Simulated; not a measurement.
**1T-SnS2 bilayer (AA) in a perpendicular field**

What dipole does a perpendicular field induce in the 1T-SnS2 bilayer (AA), and does the gap follow? A positive field points along +c.

Method: plane-wave DFT, PBE-D3(BJ), built-in PAW.

Most raw output is cut from this account.

### 1. The structure

The cell holds 6 atoms: 4 S and 2 Sn. Its edges and angles: a = 3.700 Å, b = 3.700 Å, c = 44.230 Å, α = 90.0°, β = 90.0°, γ = 120.0°. Regions: layer 1: 1T-SnS2, 3 atoms (2 S and 1 Sn); layer 2: 1T-SnS2, 3 atoms (2 S and 1 Sn). Vacuum lies along c.

### 2. Relaxing the slab

The starting cell is a guess, so the in-plane lattice and the atoms are relaxed first, with the slab cut off from its images along the normal.

File input.yaml:

```yaml
crystal:
  lattice:
    - [3.7, 0.0, 0.0]
    - [-1.85, 3.204293994, 0.0]
    - [0.0, 0.0, 44.2303336865]
  atoms:
    - { symbol: S, position: [0.6666666667, 0.3333333333, 0.4250476637] }
    - { symbol: Sn, position: [0.0, 0.0, 0.4455671432] }
    - { symbol: S, position: [0.3333333333, 0.6666666667, 0.4660866225] }
    - { symbol: S, position: [0.6666666667, 0.3333333333, 0.5339133775] }
    - { symbol: Sn, position: [0.0, 0.0, 0.5544328568] }
    - { symbol: S, position: [0.3333333333, 0.6666666667, 0.5749523363] }
  periodic: [true, true, false]
kpoints:
  mp_grid: { grid: [12, 12, 1] }
hamiltonian:
  xc: pbe
  dispersion: d3bj
scf:
  occupations: { method: fermi_dirac, width: 0.05 }
  convergence: { dr2_threshold: 1.0e-09 }
relax:
  f_tol: 0.004
  max_steps: 90
  cell: {}
output:
  write_potential: true
  write_density: true
  volumetric_format: npy
```

On the command line:

```
> dft run input.yaml --threads 4 --pin off --max-ram 8192MiB --backend cpu --events-out ev --progress --plain --runs-dir out
```

Elapsed: 86 s, on 4 threads of Arm Neoverse V1, shared host; peak memory 1 GiB; 5.6 min of CPU time.

Relaxation path:

```
step  energy less that of the first step (eV)  largest force component (eV/Å)  volume (Å³)
   1                                   0.0000                          6.1201       524.39
   2                                  -4.5173                          3.4876       542.84
   3                                  -6.3335                          1.6442       541.73
   4                                  -6.8152                          0.3608       533.82
   5                                  -6.9611                          0.1768       528.73
   6                                  -7.0227                          0.1247       517.40
   7                                  -7.0316                          0.0161       515.66
   8                                  -7.0321                          0.0053       515.63
   9                                  -7.0321                          0.0008       515.48
 10*                                  -7.0316                          0.0008       515.48
  11                                  -7.0316                          0.0010       515.15
 12*                                  -7.0316                          0.0010       515.15
```

Relaxation steps marked * repeat the geometry before them on a plane-wave basis chosen anew for their cell, so energy and pressure can jump there.

The run keeps the 12 symmetry operations that it works with, so distortions that break them were not tested.

| cell as run | before | after | change |
| --- | --- | --- | --- |
| a (Å) | 3.700 | 3.667 | -0.9 % |
| b (Å) | 3.700 | 3.667 | -0.9 % |

The atoms that moved most (Å, along periodic axes as changes of fractional coordinates times the final cell, across vacuum about the mean position):

| atom | dx | dy | dz | length |
| --- | --- | --- | --- | --- |
| S6 | 0.000 | 0.000 | 1.074 | 1.074 |
| S1 | 0.000 | 0.000 | -1.074 | 1.074 |
| Sn2 | 0.000 | 0.000 | -0.499 | 0.499 |
| Sn5 | 0.000 | 0.000 | 0.499 | 0.499 |
| S4 | 0.000 | 0.000 | -0.074 | 0.074 |
| S3 | 0.000 | 0.000 | 0.074 | 0.074 |

The relaxed structure:

```xyz
6
Lattice="3.6673 0.0000 0.0000 -1.8336 3.1759 0.0000 0.0000 0.0000 44.2303" Properties=species:S:1:pos:R:3
S     1.8336    1.0586   17.7262
Sn    0.0000    0.0000   19.2087
S     0.0000    2.1173   20.6888
S     1.8336    1.0586   23.5416
Sn    0.0000    0.0000   25.0216
S     0.0000    2.1173   26.5041
```

The lattice constant a goes from 3.700 to 3.667 Å.

### 3. Single point, field 0, start network

A sawtooth potential applies the field, turning back in the middle of the vacuum. With the dipole correction the typed value is the field outside the slab. The induced dipole is small, so the SCF threshold is tight.

The cell differs from the one that the last finished run ended in (c 44.230 → 26.778 Å).

File input.yaml:

```yaml
crystal:
  lattice:
    - [3.6672631248, 0.0, 0.0]
    - [-1.8336315624, 3.1759430284, 0.0]
    - [0.0, 0.0, 26.7779169991]
  atoms:
    - { symbol: S, position: [0.6666666667, 0.3333333333, 0.3360978376] }
    - { symbol: Sn, position: [0.0, 0.0, 0.39145978] }
    - { symbol: S, position: [0.3333333333, 0.6666666667, 0.4467328466] }
    - { symbol: S, position: [0.6666666667, 0.3333333333, 0.5532671534] }
    - { symbol: Sn, position: [0.0, 0.0, 0.60854022] }
    - { symbol: S, position: [0.3333333333, 0.6666666667, 0.6639021624] }
kpoints:
  mp_grid: { grid: [18, 18, 1] }
  band_path:
    path: [[0, 0, 0], [0.5, 0, 0], [0.33333333, 0.33333333, 0], [0, 0, 0]]
    npoints: 16
hamiltonian:
  xc: pbe
  dispersion: d3bj
scf:
  occupations: { method: fermi_dirac, width: 0.02585 }
  convergence: { dr2_threshold: 1.0e-10 }
efield:
  axis: 3
  dipole_correction: true
  ramp_position: 0.97
  ramp_width: 0.06
  amplitude: 0
output:
  dos: { projected: true, e_range: [-6, 5] }
  write_potential: true
  write_density: true
  volumetric_format: npy
  elf: true
```

Run time: 20 s. Hardware: 4 threads; peak memory 0.8 GiB.

This step gave:

* gap on the k-mesh: 1.518 eV
* dipole along the normal: -6.57e-7 e·Å
* gap along the path: 1.517 eV
* smallest direct gap along the path: 1.734 eV
* ionisation energy, upper face: 6.738 eV
* electron affinity, upper face: 5.222 eV
* gap, the smaller of path and mesh: 1.517 eV

Running mean over a fixed 2.5 Å (it still follows the layers) of the planar mean; the ramp of the sawtooth is left out. Electron's electrostatic potential energy less the Fermi level against z:

```csv
z (Å),electron's electrostatic potential energy less the Fermi level (eV)
3.5,5.96
4.0,5.96
4.5,5.96
5.0,5.96
5.5,5.95
6.0,5.94
6.5,5.85
7.0,5.45
7.5,3.99
8.0,1.84
8.5,-0.387
9.0,-2.26
9.5,-3.46
10.0,-4.10
10.5,-4.22
11.0,-4.09
11.5,-3.42
12.0,-2.21
12.5,-0.441
13.0,1.08
13.5,1.40
14.0,0.529
14.5,-1.27
15.0,-2.81
15.5,-3.81
16.0,-4.18
16.5,-4.20
17.0,-3.91
17.5,-2.98
18.0,-1.52
18.5,0.585
19.0,2.83
19.5,4.79
20.0,5.70
20.5,5.91
21.0,5.95
21.5,5.96
22.0,5.96
22.5,5.96
23.0,5.96
23.5,5.96
```

The density of states has structure finer than the step of the table below, so its rows give means over 0.2 eV, whole bins alone (the curve runs from -6 to 2.71 eV). Peaks (eV: height): -2.64: 11.9, -1.56: 11.3, -1.29: 12.7, -1.15: 14.3, -1.09: 19.0, -0.84: 12.2, 2.22: 10.5.

The density of states by energy, zero at the Fermi level of the run, which the smearing sets inside the gap; means over each step:

energy (eV), density of states (states/eV a cell) and a bar:
```
     -5.8        0.6 ##
     -5.6        0.8 ##
     -5.4        0.2 #
     -5.2        1.1 ###
     -5.0        2.2 ######
     -4.8        3.6 ##########
     -4.6        3.7 ##########
     -4.4        2.3 ######
     -4.2        2.4 ######
     -4.0        2.7 #######
     -3.8        3.2 ########
     -3.6        3.5 #########
     -3.4        3.9 ##########
     -3.2        5.5 ###############
     -3.0        5.5 ##############
     -2.8        4.0 ##########
     -2.6        5.0 #############
     -2.4        2.8 #######
     -2.2        2.8 #######
     -2.0        4.0 ###########
     -1.8        3.7 ##########
     -1.6        8.6 #######################
     -1.4        4.8 #############
     -1.2       11.4 ##############################
     -1.0        9.7 #########################
     -0.8        3.9 ##########
     -0.6        0.0 
     -0.4        0.0 
     -0.2        0.0 
      0.0        0.0 
      0.2        0.0 
      0.4        0.0 
      0.6        0.0 
      0.8        0.5 #
      1.0        1.5 ####
      1.2        1.8 #####
      1.4        2.3 ######
      1.6        3.9 ##########
      1.8        3.2 ########
      2.0        4.6 ############
      2.2        2.6 #######
      2.4        0.0
```

Projected DOS per atom over height of the atomic layer and energy from the Fermi level. Layers: S Sn S S Sn S from below.

Ten even steps from '_' (0.00 states/eV) to '@' (2.52 states/eV), each cell a mean:
```
____________
..::....::..
::::::::::::
............
____________
____________
____________
____________
..__....__..
@@__@@@@__@@
**__****__**
==__----__==
::__::::__::
--..----..--
--::====::--
::..----..::
::..::::..::
............
::::::::::::
............
____________
____________
```
Columns: height of the atomic layer (Å) from 9 to 17.8 (not evenly spaced); rows upwards: energy from the Fermi level (eV) from -5.96 to 2.68.

The electronic bands at the labelled points (eV, zero at the Fermi level of the run, which the smearing sets inside the gap):

```
  point  band 23  band 24  band 25  band 26  band 27  band 28  band 29  band 30
      Γ    -0.97    -0.97    -0.89    -0.89     1.41     2.06     3.01     3.04
halfway    -1.67    -0.99    -0.99    -0.83     1.60     1.93     4.03     4.28
      M    -1.49    -1.29    -1.20    -1.00     0.74     0.89     3.87     3.99
halfway    -1.74    -1.58    -1.32    -1.09     1.45     1.58     4.75     4.97
      K    -1.78    -1.78    -1.19    -1.19     1.54     2.10     4.97     4.97
halfway    -1.75    -1.59    -1.25    -0.83     2.04     2.06     4.70     4.81
      Γ    -0.97    -0.97    -0.89    -0.89     1.41     2.06     3.01     3.04
```

Electrostatic potential energy in the ca plane at fractional y = 0.000, with atoms of Sn within 0.2 Å of it. With pseudopotentials it is smooth inside the atoms' cores, unlike the true potential.

Values in eV, 6 rows by 16 columns, each cell a mean:
```
  6   6   6   6   6   6   5   0  -8  -9   0   5   4  -4  -5 -10
  6   6   6   6   6   6   5   1  -8  -8   1   4   4   0 -10  -6
  6   6   6   6   6   6   4  -1   1   1  -1   4   3  -1   1   0
  6   6   6   6   6   6   4   0  -1  -1   0   4   3   0  -1   0
  6   6   6   6   6   6   5   1 -12 -12   1   5   4   0 -13 -10
  6   6   6   6   6   6   5  -1  -5  -5   0   5   4  -5  -1  -8
```
Columns run along c (16.0 Å, from fractional 0.07 to 0.66 of the cell; values clipped at the 3rd and 97th percentile), rows up along a (3.7 Å). Atoms in or near the plane, at fractional coordinates: Sn at (0.39, 0.00), Sn at (0.61, 0.00).

Valence density in the ca plane at fractional y = 0.000, with atoms of Sn within 0.2 Å of it. It is the smooth field of the valence electrons, not physical close to the nuclei.

Ten steps, logarithmic in the rise over the least value, from '0' (0 e/Å³) to '9' (14 e/Å³), each cell a mean:
```
00000000000000000000124798621000000012479863
00000000000000000000113566421100000012356642
00000000000000000001122233222110000112223322
00000000000000000012222111222210001222211122
00000000000000000012222111222211001222211122
00000000000000000012222111222211001222211122
00000000000000000011222222222110001122222222
00000000000000000001122444321100000112244432
00000000000000000000123687521000000012368752
00000000000000000000125899631000000012489963
```
Columns run along c (16.0 Å, from fractional 0.07 to 0.66 of the cell), rows up along a (3.7 Å). Atoms in or near the plane, at fractional coordinates: Sn at (0.39, 0.00), Sn at (0.61, 0.00).

ELF in the ca plane at fractional y = 0.000, with atoms of Sn within 0.2 Å of it. It is the smooth field of the valence electrons, not physical close to the nuclei.

Ten even steps from '0' (0.00) to '9' (0.76), each cell a mean:
```
00000000000000000000123100232100000012310023
00000000000000000012333222333210001233322233
00000000000000001346664333356641003566433335
00000000000000013689986323589973016898632358
00000000000000024799997312589984027999731258
00000000000000014799997322589984027999732258
00000000000000002467875323478762015787532347
00000000000000000123443333345421002344333334
00000000000000000001233201332100000123320123
00000000000000000000123000232000000012300023
```
Columns run along c (16.0 Å, from fractional 0.07 to 0.66 of the cell), rows up along a (3.7 Å). Atoms in or near the plane, at fractional coordinates: Sn at (0.39, 0.00), Sn at (0.61, 0.00).

The gap is 1.52 eV, with the valence edge 6.74 eV and the conduction edge 5.22 eV under the upper vacuum level.

### 4. Atoms held, field 0.05 V/Å

Changes to input.yaml since step 3:

```diff
@@ -28,5 +28,4 @@
   ramp_width: 0.06
-  amplitude: 0
+  amplitude: 0.05
 output:
-  dos: { projected: true, e_range: [-6, 5] }
   write_potential: true
@@ -34,2 +33 @@
   volumetric_format: npy
-  elf: true
```

Run time: 20 s. Hardware: 4 threads; peak memory 0.77 GiB; 78 s of CPU time.

The dipole is 0.0313 e·Å, and the gap 1.510 eV.

### 5. Single point, field -0.05 V/Å

Changes to input.yaml since step 4:

```diff
@@ -28,3 +28,3 @@
   ramp_width: 0.06
-  amplitude: 0.05
+  amplitude: -0.05
 output:
```

The job ended after 20 s (4 threads; peak memory 0.78 GiB).

The dipole is -0.0313 e·Å, and the gap 1.510 eV.

### 6. Atoms held, field 0.1 V/Å

Changes to input.yaml since step 5:

```diff
@@ -26,5 +26,5 @@
   dipole_correction: true
-  ramp_position: 0.97
-  ramp_width: 0.06
-  amplitude: -0.05
+  ramp_position: 0.9533
+  ramp_width: 0.0934
+  amplitude: 0.1
 output:
```

It took 20 s on 4 threads; peak memory 0.77 GiB.

The dipole is 0.0627 e·Å, and the gap 1.491 eV.

### 7. Atoms held, field -0.1 V/Å

Changes to input.yaml since step 6:

```diff
@@ -28,3 +28,3 @@
   ramp_width: 0.0934
-  amplitude: 0.1
+  amplitude: -0.1
 output:
```

Wall time 20 s (4 threads); peak memory 0.78 GiB; 77 s of CPU time.

The dipole is -0.0627 e·Å, and the gap 1.491 eV.

### 8. Atoms held, field 0.2 V/Å

Changes to input.yaml since step 7:

```diff
@@ -28,3 +28,3 @@
   ramp_width: 0.0934
-  amplitude: -0.1
+  amplitude: 0.2
 output:
```

Run time: 21 s. Hardware: 4 threads; peak memory 0.78 GiB; 83 s of CPU time.

The dipole is 0.125 e·Å, and the gap 1.432 eV.

### 9. Atoms held, field -0.2 V/Å

Changes to input.yaml since step 8:

```diff
@@ -28,3 +28,3 @@
   ramp_width: 0.0934
-  amplitude: 0.2
+  amplitude: -0.2
 output:
```

Run time: 21 s. Hardware: 4 threads; peak memory 0.77 GiB.

The dipole is -0.125 e·Å, and the gap 1.432 eV.

### 10. Atoms held, field 0.3 V/Å

Changes to input.yaml since step 9:

```diff
@@ -26,5 +26,5 @@
   dipole_correction: true
-  ramp_position: 0.9533
-  ramp_width: 0.0934
-  amplitude: -0.2
+  ramp_position: 0.9506
+  ramp_width: 0.0987
+  amplitude: 0.3
 output:
```

It took 21 s on 4 threads; peak memory 0.78 GiB; 83 s of CPU time.

The dipole is 0.188 e·Å, and the gap 1.360 eV.

### 11. Atoms held, field -0.3 V/Å

Changes to input.yaml since step 10:

```diff
@@ -28,3 +28,3 @@
   ramp_width: 0.0987
-  amplitude: 0.3
+  amplitude: -0.3
 output:
```

Elapsed: 21 s, on 4 threads; peak memory 0.78 GiB; 84 s of CPU time.

The dipole is -0.188 e·Å, and the gap 1.360 eV.

(Part 1 of 2 ends here.)

[Logs are printed without paths, hosts, clocks, repeated set-up lines and the standing remarks that a program may print on its own settings, such as how far it seeks lower states.]

[Hosts, paths, dates, database ids (printed as entryN), source tags and the programs' standing remarks are cut or masked in the printed files.]

[Maps of the electrostatic potential energy from the program leave out the sawtooth potential of an applied field or a dipole correction, so their vacuum need not be flat; planar profiles and work functions include it.]
